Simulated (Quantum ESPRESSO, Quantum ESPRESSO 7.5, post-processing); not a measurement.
**bismuthene, 1 layer, stepped through the field along the normal**

Wanted: a table for bismuthene, 1 layer against the field along the normal, and what can be fitted to it.

Main program and level: Quantum ESPRESSO 7.5; plane-wave DFT, PBE, GBRV ultrasoft pseudopotentials (geometry by pw.x at PBE-D3(BJ), GBRV ultrasoft).

Most raw output is cut from this account.

## 1. Set-up

The cell holds 2 atoms: 2 Bi. Its edges and angles: a = 4.340 Å, b = 4.340 Å, c = 18.740 Å, α = 90.0°, β = 90.0°, γ = 120.0°. It derives from Bi. Vacuum lies along c.

Set-up: Cell and atoms are relaxed without a field with a D3(BJ) correction and then held. Sawtooth field with dipole correction, 17 Å of vacuum in the starting cell, Fermi-Dirac smearing of 0.002 Ry; bands along a path at each field.

Members -0.05, 0.1, -0.1, 0.2, -0.2, 0.3 and -0.3 took the same steps and show in the table alone.

## 2. Variable-cell relaxation of the reference

What the set-up leaves free in this member is relaxed.

ref.relax.in reads:

```
&control
  prefix = 'ref.relax'
  outdir = './out'
  pseudo_dir = './pseudo'
  nstep = 80
  forc_conv_thr = 0.0004
  calculation = 'vc-relax'
  etot_conv_thr = 1e-06
/
&system
  ibrav = 0
  nat = 2
  ntyp = 1
  ecutwfc = 50
  ecutrho = 250
  vdw_corr = 'grimme-d3'
  dftd3_version = 4
  occupations = 'smearing'
  smearing = 'fd'
  degauss = 0.004
/
&electrons
  conv_thr = 1e-09
  mixing_beta = 0.4
  electron_maxstep = 120
  mixing_mode = 'plain'
/
&ions
/
&cell
  cell_dofree = '2Dxy'
  press_conv_thr = 0.3
/
ATOMIC_SPECIES
  Bi  208.9804  bi_pbe_v1.uspp.F.UPF
CELL_PARAMETERS angstrom
  4.34000000000000 0.00000000000000 0.00000000000000
  -2.17000000000000 3.75855025242446 0.00000000000000
  0.00000000000000 0.00000000000000 18.74000000000000
ATOMIC_POSITIONS crystal
  Bi  0.666666666700 0.333333333300 0.453575240128
  Bi  0.333333333300 0.666666666700 0.546424759872
K_POINTS automatic
  6 6 1 0 0 0
```

Started as:

```console
$ OMP_NUM_THREADS=1 mpirun -n 4 pw.x -nk 2 -in ref.relax.in > ref.relax.out
```

It took 2 min on 4 MPI ranks of Arm Neoverse V2, shared host; peak memory 0.77 GiB; 8 min of CPU time.

The steps of the relaxation:

```csv
step,energy less that of the first step (eV),largest force (eV/Å),volume (Å³)
1,0.0000,0.1459,305.69
2,-0.0011,0.0941,305.43
3,-0.0021,0.0379,305.04
4,-0.0027,0.0324,304.41
5,-0.0030,0.0616,303.91
6,-0.0034,0.0759,303.37
7,-0.0039,0.0848,302.55
8,-0.0046,0.0803,301.32
9,-0.0053,0.0567,299.48
10,-0.0055,0.0231,298.62
11,-0.0055,0.0069,298.65
12,-0.0056,0.0000,298.80
13,-0.0058,0.0003,298.80
```

```csv
cell as run,before,after,change
a (Å),4.340,4.291,-1.1 %
b (Å),4.340,4.291,-1.1 %
```

The relaxed structure:

```xyz
2
Lattice="4.2908 0.0000 0.0000 -2.1454 3.7159 0.0000 0.0000 0.0000 18.7400" Properties=species:S:1:pos:R:3
Bi    2.1454    1.2386    8.5000
Bi    0.0000    2.4773   10.2400
```

 The last row is no step: it is a fresh SCF in the final cell with a new plane-wave basis, -0 meV from the row before.

This step gave:

```
free energy             : -5041.7603 eV
energy at zero smearing : -5041.7601 eV
Fermi energy            : -0.4996 eV
```

## 3. Self-consistent run, 0 V/Å

The self-consistent run of this member.

Level of this step: plane-wave DFT, PBE, GBRV ultrasoft pseudopotentials (Quantum ESPRESSO 7.5).

m0.scf.in reads:

```
&control
  prefix = 'm0.scf'
  outdir = './out'
  pseudo_dir = './pseudo'
  calculation = 'scf'
  tprnfor = .true.
  tefield = .true.
  dipfield = .true.
/
&system
  ibrav = 0
  nat = 2
  ntyp = 1
  ecutwfc = 40
  ecutrho = 200
  occupations = 'smearing'
  smearing = 'fd'
  degauss = 0.002
  edir = 3
  emaxpos = 0.97
  eopreg = 0.04
  eamp = 0.0
  nbnd = 21
/
&electrons
  conv_thr = 1e-09
  mixing_beta = 0.4
  electron_maxstep = 120
  mixing_mode = 'plain'
/
ATOMIC_SPECIES
  Bi  208.9804  bi_pbe_v1.uspp.F.UPF
CELL_PARAMETERS angstrom
  4.29078392000000 0.00000000000000 0.00000000000000
  -2.14539196000000 3.71592787700000 0.00000000000000
  0.00000000000000 0.00000000000000 18.74000000000000
ATOMIC_POSITIONS crystal
  Bi  0.666666666700 0.333333333300 0.453575663900
  Bi  0.333333333300 0.666666666700 0.546424336100
K_POINTS automatic
  6 6 1 0 0 0
```

Started as:

```console
$ OMP_NUM_THREADS=1 mpirun -n 4 pw.x -nk 2 -in m0.scf.in > m0.scf.out
```

The job ended after 19 s (4 MPI ranks; peak memory 0.54 GiB; 77 s of CPU time).

Read from the output:

| Item | Value |
| --- | --- |
| free energy | -5041.2752 eV |
| Fermi energy | -0.5061 eV |
| dipole along the normal | -2.08e-5 e·Å |
| valence top, on the run's zero | -0.7966 eV |
| conduction bottom, on the run's zero | -0.2345 eV |
| gap by band count | 0.5621 eV |

## 4. Electrostatic potential, 0 V/Å

plot_num = 11 writes the bare and Hartree potential, from which vacuum levels or, in a crystal, the mean potential are read.

m0.pot.in reads:

```
&inputpp
  prefix = 'm0.scf'
  outdir = './out'
  filplot = 'm0.pot.dat'
  plot_num = 11
/
```

Started as:

```console
$ OMP_NUM_THREADS=1 mpirun -n 4 pp.x -in m0.pot.in > m0.pot.out
```

Run time: 0.86 s. Hardware: 4 MPI ranks; peak memory 0.11 GiB; 3 s of CPU time.

This step gave:

* slope of the potential above: 1.95e-4 eV/Å
* upper vacuum line continued to the top atoms, over the valence top: 4.047 eV
* slope of the potential below: -1.61e-4 eV/Å
* lower vacuum line continued to the bottom atoms, over the valence top: 4.047 eV
* vacuum level at the upper face over the valence top of the mesh: 4.048 eV
* vacuum level at the lower face over the valence top of the mesh: 4.048 eV

Electrostatic potential energy of an electron, with the sawtooth; zero at the highest filled level of the SCF mesh. The potential energy, planar mean by z:

```csv
z (Å),"potential energy, planar mean (eV)"
0,4.05
1,4.05
2,4.05
3,4.05
4,4.05
5,4.04
6,3.97
7,3.17
8,-6.28
9,-7.55
10,-10.8
11,-1.80
12,3.59
13,4.01
14,4.04
15,4.05
16,4.05
17,4.05
18,4.05
```

## 5. Bands along a path, 0 V/Å

Bands along a path place the edges.

m0.bands.in is the input of step 3 with these lines changed:

```diff
@@ -1,7 +1,6 @@
 &control
-  prefix = 'm0.scf'
+  prefix = 'm0.bands'
   outdir = './out'
   pseudo_dir = './pseudo'
-  calculation = 'scf'
-  tprnfor = .true.
+  calculation = 'bands'
   tefield = .true.
@@ -25,6 +24,6 @@
 &electrons
-  conv_thr = 1e-09
+  conv_thr = 1e-07
   mixing_beta = 0.4
   electron_maxstep = 120
-  mixing_mode = 'plain'
+  mixing_mode = 'local-TF'
 /
@@ -39,3 +38,7 @@
   Bi  0.333333333300 0.666666666700 0.546424336100
-K_POINTS automatic
-  6 6 1 0 0 0
+K_POINTS crystal_b
+4
+  0.0000000000 0.0000000000 0.0000000000 10
+  0.5000000000 0.0000000000 0.0000000000 10
+  0.3333333333 0.3333333333 0.0000000000 10
+  0.0000000000 0.0000000000 0.0000000000 1
```

Started as:

```console
$ cp -r out/m0.scf.save out/m0.bands.save
$ cp out/m0.scf.xml out/m0.bands.xml
$ OMP_NUM_THREADS=1 mpirun -n 4 pw.x -nk 4 -in m0.bands.in > m0.bands.out
```

Elapsed: 17 s, on 4 MPI ranks; peak memory 0.35 GiB; 68 s of CPU time.

This step gave:

```
valence top, on the run's zero       : -0.7964 eV
conduction bottom, on the run's zero : -0.2343 eV
```

Band numbers count within the set of bands kept for display. The electronic bands at the labelled points (eV, zero at the highest filled level of the SCF mesh; v1 is the highest filled band, c1 the lowest empty one):

```csv
point,v3,v2,v1,c1,c2,c3,c4
Γ,-0.95,0.00,0.00,0.56,2.56,2.56,3.50
halfway,-2.53,-0.99,-0.89,0.87,2.76,3.12,4.18
M,-3.23,-1.81,-1.48,1.33,2.06,3.16,4.73
halfway,-3.19,-2.12,-1.82,1.74,2.42,2.73,5.17
K,-3.31,-2.11,-2.11,1.24,2.96,2.96,5.98
halfway,-2.54,-1.85,-0.90,1.66,2.26,3.08,4.44
Γ,-0.95,0.00,0.00,0.56,2.56,2.56,3.50
```

Along this path the valence top lies at Γ and the conduction bottom at Γ.

## 6. Ground state, 0.05 V/Å

m1.scf.in is the input of step 3 with these lines changed:

```diff
@@ -1,3 +1,3 @@
 &control
-  prefix = 'm0.scf'
+  prefix = 'm1.scf'
   outdir = './out'
@@ -21,3 +21,3 @@
   eopreg = 0.04
-  eamp = 0.0
+  eamp = 0.00097235
   nbnd = 21
@@ -29,2 +29,3 @@
   mixing_mode = 'plain'
+  startingpot = 'file'
 /
```

Started as:

```console
$ cp -r out/m0.scf.save out/m1.scf.save
$ OMP_NUM_THREADS=1 mpirun -n 4 pw.x -nk 2 -in m1.scf.in > m1.scf.out
```

Run time: 17 s. Hardware: 4 MPI ranks; peak memory 0.34 GiB; 66 s of CPU time.

This step gave:

```
free energy                          : -5041.2757 eV
Fermi energy                         : -0.4993 eV
dipole along the normal              : 0.02107 e·Å
valence top, on the run's zero       : -0.7898 eV
conduction bottom, on the run's zero : -0.2277 eV
```

## 7. Ground state, 0.4 V/Å

m9.scf.in is the input of step 6 with these lines changed:

```diff
@@ -1,3 +1,3 @@
 &control
-  prefix = 'm1.scf'
+  prefix = 'm9.scf'
   outdir = './out'
@@ -21,3 +21,3 @@
   eopreg = 0.04
-  eamp = 0.00097235
+  eamp = 0.00777876
   nbnd = 21
```

Started as:

```console
$ cp -r out/m0.scf.save out/m9.scf.save
$ OMP_NUM_THREADS=1 mpirun -n 4 pw.x -nk 2 -in m9.scf.in > m9.scf.out
```

Elapsed: 22 s, on 4 MPI ranks; peak memory 0.44 GiB; 86 s of CPU time.

This step gave:

```
free energy                          : -5041.3090 eV
Fermi energy                         : -0.4685 eV
dipole along the normal              : 0.1694 e·Å
valence top, on the run's zero       : -0.7576 eV
conduction bottom, on the run's zero : -0.1983 eV
gap by band count                    : 0.5593 eV
```

## 8. Ground state, -0.4 V/Å

m10.scf.in is the input of step 7 with these lines changed:

```diff
@@ -1,3 +1,3 @@
 &control
-  prefix = 'm9.scf'
+  prefix = 'm10.scf'
   outdir = './out'
@@ -21,3 +21,3 @@
   eopreg = 0.04
-  eamp = 0.00777876
+  eamp = -0.00777876
   nbnd = 21
```

Started as:

```console
$ cp -r out/m0.scf.save out/m10.scf.save
$ OMP_NUM_THREADS=1 mpirun -n 4 pw.x -nk 2 -in m10.scf.in > m10.scf.out
```

It took 21 s on 4 MPI ranks; peak memory 0.34 GiB.

Numbers from this step:

| Quantity | Value |
| --- | --- |
| Fermi energy | -0.5799 eV |
| dipole along the normal | -0.1694 e·Å |
| valence top, on the run's zero | -0.8691 eV |
| conduction bottom, on the run's zero | -0.3097 eV |
| gap by band count | 0.5594 eV |

## 9. The series side by side

The series in one table, energies over the lowest:

```csv
the field along the normal,dipole (e Å),gap along the path (eV),"upper vacuum line at the top atoms, over the zero (eV)","lower vacuum line at the bottom atoms, over the zero (eV)",energy (eV)
-0.4 V/Å,-0.1694,0.5594,4.682,3.458,0.0000
-0.3 V/Å,-0.127,0.5607,4.518,3.601,0.0148
-0.2 V/Å,-0.08451,0.5616,4.357,3.747,0.0254
-0.1 V/Å,-0.0422,0.562,4.2,3.896,0.0317
-0.05 V/Å,-0.02107,0.5621,4.123,3.971,0.0333
0 V/Å,-2.082e-05,0.5621,4.047,4.047,0.0338
0.05 V/Å,0.02107,0.5621,3.971,4.123,0.0333
0.1 V/Å,0.0422,0.562,3.896,4.2,0.0317
0.2 V/Å,0.08453,0.5616,3.747,4.357,0.0254
0.3 V/Å,0.1269,0.5607,3.602,4.518,0.0148
0.4 V/Å,0.1694,0.5593,3.458,4.682,0.0000
```

## 10. The arithmetic

4πα/A = 180.95 × 0.4219 e Å²/V / 15.944 Å² = 4.79 Å.

In linear response the energy changes by −(p₀ + p)E/2: at 0.2 V/Å, −(-0.0000 + 0.0845) × 0.2/2 = -0.0085 eV; the runs give -0.0084 eV.

## 11. Outcome

```yaml
4pi_alpha_a_from_the_weak_fields: 4.79 Å
gap_along_the_path_at_minus_0p4_v_a_and_at_0p4_v_a: 0.56, 0.56 eV
upper_vacuum_line_at_the_top_atoms_over_the_zero_at_minus_0p4_v_a_and_at_0p4_v_a: 4.68, 3.46 eV
lower_vacuum_line_at_the_bottom_atoms_over_the_zero_at_minus_0p4_v_a_and_at_0p4_v_a: 3.46, 4.68 eV
```

The series holds 11 members; 4πα/A from the weak fields: 4.79 Å (PBE, GBRV ultrasoft). The strongest fields leave the weak-field line by 0.4 % of the induced dipole. From -0.4 V/Å to 0.4 V/Å the gap along the path stays within 0.003 eV. From -0.4 V/Å to 0.4 V/Å the upper vacuum line at the top atoms, over the zero falls from 4.68 to 3.46 eV. From -0.4 V/Å to 0.4 V/Å the lower vacuum line at the bottom atoms, over the zero rises from 3.46 to 4.68 eV. Ions are held; semilocal gaps are too small; in strong fields empty levels can belong to the vacuum.

[Logs are printed without paths, hosts, clocks, repeated set-up lines and the standing remarks that a program may print on its own settings, such as how far it seeks lower states.]

[Hosts, paths, dates, database ids (printed as entryN), source tags and the programs' standing remarks are cut or masked in the printed files.]

[Maps of the electrostatic potential energy from the unnamed code leave out the sawtooth potential of an applied field or a dipole correction, so their vacuum need not be flat; planar profiles and work functions include it.]
